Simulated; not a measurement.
# W-Au-Au-W stack of (100) layers: electron–phonon coupling and resistivity, part 2 of 4

Question: is the lattice of W-Au-Au-W stack of (100) layers stable, and if so, what are its coupling constant and resistivity?

DFT PBE, scalar-relativistic, plane waves, PAW; PAW set soft_1.

So far: The structure; Rough relaxation; Relaxing cell and atoms.

## 4. Relaxing tightly for phonons

No force is left; the cell is relaxed once more with another smearing and tight thresholds.

File input.yaml:

```yaml
crystal:
  lattice:
    - [2.6807489179, 0.0, 0.0]
    - [0.0, 2.6807489179, 0.0]
    - [0.0, 0.0, 37.4564816519]
  atoms:
    - { symbol: W, position: [0.0, 0.0, 0.1372157326] }
    - { symbol: Au, position: [0.5, 0.5, 0.1958062366] }
    - { symbol: Au, position: [0.0, 0.0, 0.2612575144] }
    - { symbol: W, position: [0.5, 0.5, 0.3198480184] }
  periodic: [true, true, false]
kpoints:
  mp_grid: { grid: [12, 12, 1] }
hamiltonian:
  xc: pbe
  pseudopotentials: { kind: paw, paw: { folder: soft_1 } }
scf:
  occupations: { method: methfessel_paxton, width: 0.2 }
output:
  forces: true
  stress: true
  eigenvalues: true
relax:
  adjacent_minimum: "off"
  f_tol: 0.001
  max_steps: 60
  cell: { stress_2d_tol: 0.002 }
```

Launch:

```console
$ dft run input.yaml --threads 4 --pin off --max-ram 12288MiB --backend cpu --events-out ev --progress --plain --runs-dir out
```

Numbers of over 12 decimals in the logs are rounded to 6 here.

The program printed:

```text
[the first part of the log is left out]
  E_vpaw       = -1113.436532  (= ΣTr[D̂ρ^β])
  E_aug_tail   = 0.003543  (compensation charges beyond the density's cutoff)
  E_ewald      = 171166.640525
  E_smearing   = 0.002886  (= −TS)
  E_closure    = 0.000000  (closes the sum)
  Σ components = -47069.542002   (vs F -47069.542002, Δ=0.00e0)
--- Forces (eV/Å), atoms counted from 1 ---
  atom   1  W      0.00000000     0.00000000     0.00002042
  atom   2  Au     0.00000000     0.00000000    -0.00006289
[...]
0.000000       0.000279       0.000000
        0.000000       0.000000       0.000000
  P = ½ c Tr σ = 0.0003 N/m
--- Band table (eV; the first three rows and the last of 28) ---
[...]
--- Relaxed structure (3 steps of the walk, 2 accepted, 1 SCFs on fresh bases) ---
[...]
cell:  # Å, volume = 269.2158 Å³
    - [2.680938, 0, 0.0]
    - [0, 2.680938, 0.0]
    - [0.0, 0.0, 37.4564816519]
  atoms:
    - { symbol: W, position: [0.0, 0.0, 0.137236] }
    - { symbol: Au, position: [0.5, 0.5, 0.195811] }
    - { symbol: Au, position: [0.0, 0.0, 0.261252] }
    - { symbol: W, position: [0.5, 0.5, 0.319828] }
```

Run time: 25 s. Hardware: 4 threads of Arm Neoverse V2, shared host; peak memory 0.74 GiB.

Little changed from the start: no atom moved by 0.005 Å and no cell edge by 0.1 %.

## 5. Phonons: q 2×2×1, k 6×6×1

Before any scattering is computed, the phonons show whether the structure is a minimum.

File input.yaml:

```yaml
crystal:
  lattice:
    - [2.6809381127, 0.0, 0.0]
    - [0.0, 2.6809381127, 0.0]
    - [0.0, 0.0, 37.4564816519]
  atoms:
    - { symbol: W, position: [0.0, 0.0, 0.1372357253] }
    - { symbol: Au, position: [0.5, 0.5, 0.1958113556] }
    - { symbol: Au, position: [0.0, 0.0, 0.2612523954] }
    - { symbol: W, position: [0.5, 0.5, 0.3198280257] }
  periodic: [true, true, false]
kpoints:
  mp_grid: { grid: [6, 6, 1] }
hamiltonian:
  xc: pbe
  pseudopotentials: { kind: paw, paw: { folder: soft_1 } }
scf:
  occupations: { method: methfessel_paxton, width: 0.2 }
output:
  eigenvalues: true
phonons:
  method: dfpt
  qmesh: [2, 2, 1]
  temperatures: { t_max: 1000, t_step: 50 }
  qpath:
    path: [[0.0, 0.0, 0.0], [0.0, 0.5, 0.0], [0.5, 0.5, 0.0], [0.0, 0.0, 0.0]]
    npoints: 10
```

The program printed:

```text
Warning: crystal.symmetry: narrowed to the stabiliser of the run's FFT grids — unitary ops 16 → 8. A phonons.method: dfpt run fills in the rows of the dynamical matrix that it does not solve by its symmetry operations, which is exact only for operations that map its FFT grids onto themselves: filled in by any other, the frequencies could depend on the order in which like atoms are typed, or, by more than the grids' own error, on where the crystal sits among the grids' points. Excluded: 8 operations. The run can therefore solve more perturbations, solve them on more k-points, or both, and cost more. [rest of the remark cut]
[...]
Crystal: 4 atoms, lattice volume = 269.216 Å³
Basis set: ecut = 420 eV, 5329 PW (Γ), exchange–correlation on 36×36×512 points (8 copies of the dense FFT grid, shifted against one another)
Bands: 40, of which v1, the nominal top of the filled ones, is band 33 counted from 1 (32 counted from 0)
Symmetry: 16 space group operations
k-points: 10 of 36 (irreducible under 8 space group operations)
[...]
SCF iter   1: F=—  HF=-47073.223336 eV  |F-HF|=—  |Δ(HF+E_count)|=         —  Δρ=6.05e-2  dr2=4.00e1  ethr=3.10e-3  ⟨swp⟩=13.8  Hψ=2772  notcnv=0
[...]
SCF iter  14: F=-47069.779438 eV  HF=-47069.779438 eV  |F-HF|=5.75e-10  |Δ(HF+E_count)|=  3.13e-10  S|Δr|=    0.00e0  Δρ=4.41e-8  dr2=6.72e-12  ethr=1.00e-12  ⟨swp⟩=24.1  Hψ=4035  notcnv=0
SCF 1 converged in 14 iterations: F = -47069.779438 eV  dr2 = 6.72e-12
[...]
phonons: the bands overlap, so this run is a metal and interpolates without the dipole-dipole term. If the crystal is really an insulator or semiconductor, its LO-TO splitting is missing
NSCF: frozen V_eff on 10 k-points
WARN: eigensolver did not converge (k=0): 1 band(s) unlocked after 3 eigensolves, warm-restarted (20 sweeps on the last) at ethr=2.62e-12 eV (storage-precision floor; scheduled 1.00e-12 eV) (lowest unlocked band 39, counted from 0; max residual 4.10e-5 eV among the unlocked bands, 4.10e-5 eV over every band; other slots of this pass that fall short are told together in one closing line; warning suppressed until the next SCF loop or pass starts)
[...]
DFPT response loops at q = (0, 0, 0) (fractional): preconditioner auto → none (partly filled bands, converged f_vac=0.700); β = 0.50; Broyden in place of MSR1
[...]
SCF converged after 14 iterations
Stability not checked: this state was not tested for a lower state beside it, because cold or Methfessel-Paxton smearing, or corrected tetrahedra, fill the levels in a way that the test cannot read (fill_not_monotonic; see scf.lower_state_search)
Free energy (F): -47069.779438 eV
[...]
Internal energy: -47069.779260 eV  (E = F + TS)
E sigma→0 (E₀):  -47069.779393 eV
Entropy (-TS):   -0.000177 eV (-0.044 meV/atom)
Fermi energy:    -5.455122 eV
[...]
--- Band table (eV; the first three rows and the last of 10) ---
  k-point 0: bands = [... 29 lower, -8.1225, -7.8557, -7.7035, -6.8025, -5.9859, -5.2646, -2.8068, -2.8068, ... 3 higher]
  k-point 1: bands = [... 29 lower, -8.1753, -8.0530, -7.5618, -6.0525, -6.0176, -5.8936, -2.9852, -2.6384, ... 3 higher]
  k-point 2: bands = [... 29 lower, -8.3720, -7.0224, -6.4983, -5.6155, -4.7872, -4.4117, -3.3652, -3.3405, ... 3 higher]
  k-point 9: bands = [... 29 lower, -6.4465, -5.9378, -5.9378, -3.7112, -3.7112, -1.5648, -1.5648, 0.4093, ... 3 higher]
--- Phonons (Γ-DFPT): 8 representative perturbations + reference (Σ response iterations 44) ---
  ASR residual: 4.358e-4 → 0.000e0 eV/Å²; symmetrization residual: 1.429e-4 eV/Å²
  The last average, over the group as it would stand without the narrowing to the FFT grids, took up to 3.201e-5 eV/Å² of the zone centre's force constants
  ASR residual per site (eV/Å²): 3.38e-4 4.32e-4 4.36e-4 3.49e-4
  Γ frequencies (cm⁻¹): 0.00 0.00 0.00 3.04 3.04 57.81 75.12 75.12 77.98 77.98 121.88 128.11
--- Phonons (arbitrary-q DFPT): 3 irreducible q on the 2×2×1 mesh ---
  q = [0.0000, 0.0000, 0.0000] (star 1, of the zone-centre solve; hermiticity 4.02e-5, symmetrization 1.85e-12, taken by the last average 4.50e-6): -0.00 -0.00 0.00 3.04 3.04 57.81 75.12 75.12 77.98 77.98 121.88 128.11
  q = [0.0000, -0.5000, 0.0000] (star 2, 12 solved perturbations on 16 of 36 k-point pairs; hermiticity 5.13e-6, symmetrization 3.62e-9, taken by the last average 1.08e-6): 39.12 39.12 43.99 43.99 71.99 71.99 129.34 129.34 138.41 138.41 205.23 205.23
  q = [-0.5000, -0.5000, 0.0000] (star 1, 8 solved perturbations in 104 linear systems a pass and spin channel, the states on 16 of 36 k-point pairs; hermiticity 4.94e-6, symmetrization 1.82e-9, taken by the last average 1.22e-6): 64.17 64.17 127.15 127.15 130.39 130.39 155.89 155.89 188.29 188.29 194.08 194.08
  sum rule: each row above includes the acoustic sum rule's correction from the zone centre's row sums; it moved no ω² by more than (0.78 cm⁻¹)²
  mesh force constants: q→R imaginary residual 7.85e-18; ASR residual 4.358e-4 → 0.000e0 eV/Å²; symmetrization residual 8.882e-15 eV/Å²
  interpolated dispersion: 31 rows × 12 modes
  density of states and harmonic sums: on the 24×24×1 q-mesh, interpolated from the force constants of a 2×2×1 supercell (no non-analytic term)
  largest difference from the sums on the solved wave vectors: F 2.84e-2 eV, S 1.20e-4 and C_V 6.42e-5 eV/K
  zero-point energy: 0.081185 eV/cell   skipped modes (ω ≤ 0): 3   left out of the sums: 4.34e-4 of the cell's modes: C_V's classical limit lies that fraction below 3 k_B per atom; for a crystal, a wire or a layer, F and S can be off by more, and a phonons.interpolated_qmesh denser along its periods is the remedy for the sampling
```

Run time: 2.9 min. Hardware: 4 threads; peak memory 1.1 GiB; 11 min of CPU time.

Reading the cycles: dr2 is the Hartree energy of the density residual (eV), the measure of convergence; HF is the Harris–Foulkes estimate of the energy, which meets the free energy F at convergence.

Numbers from this step:

| Property | Result |
| --- | --- |
| zero point energy | 0.08118 eV/cell |
| share of imaginary modes in the plain interpolation between solved wavevectors | 0 |
| highest frequency, solved or plainly interpolated | 205.2 cm⁻¹ |

Solved on the 2×2×1 mesh alone; all other wavevectors are interpolated. The phonon branches at the labelled points (cm⁻¹):

```tsv
point	branch 1	branch 2	branch 3	branch 4	branch 9	branch 10	branch 11	branch 12
Γ	0	0	0	3	78	78	122	128
halfway	16	17	49	65	122	129	154	154
X	39	39	44	44	138	138	205	205
halfway	68	68	96	96	144	144	199	199
M	64	64	127	127	188	188	194	194
halfway	55	72	94	96	144	147	152	153
Γ	0	0	0	3	78	78	122	128
```

Among the solved wavevectors the lowest mode, translations apart, is 3 cm⁻¹, so these are real on this k mesh.

(Continued in part 3 of 4.)

[Logs are printed without paths, hosts, clocks, repeated set-up lines and the standing remarks that a program may print on its own settings, such as how far it seeks lower states.]

[Hosts, paths, dates, database ids (printed as entryN), source tags and the programs' standing remarks are cut or masked in the printed files.]
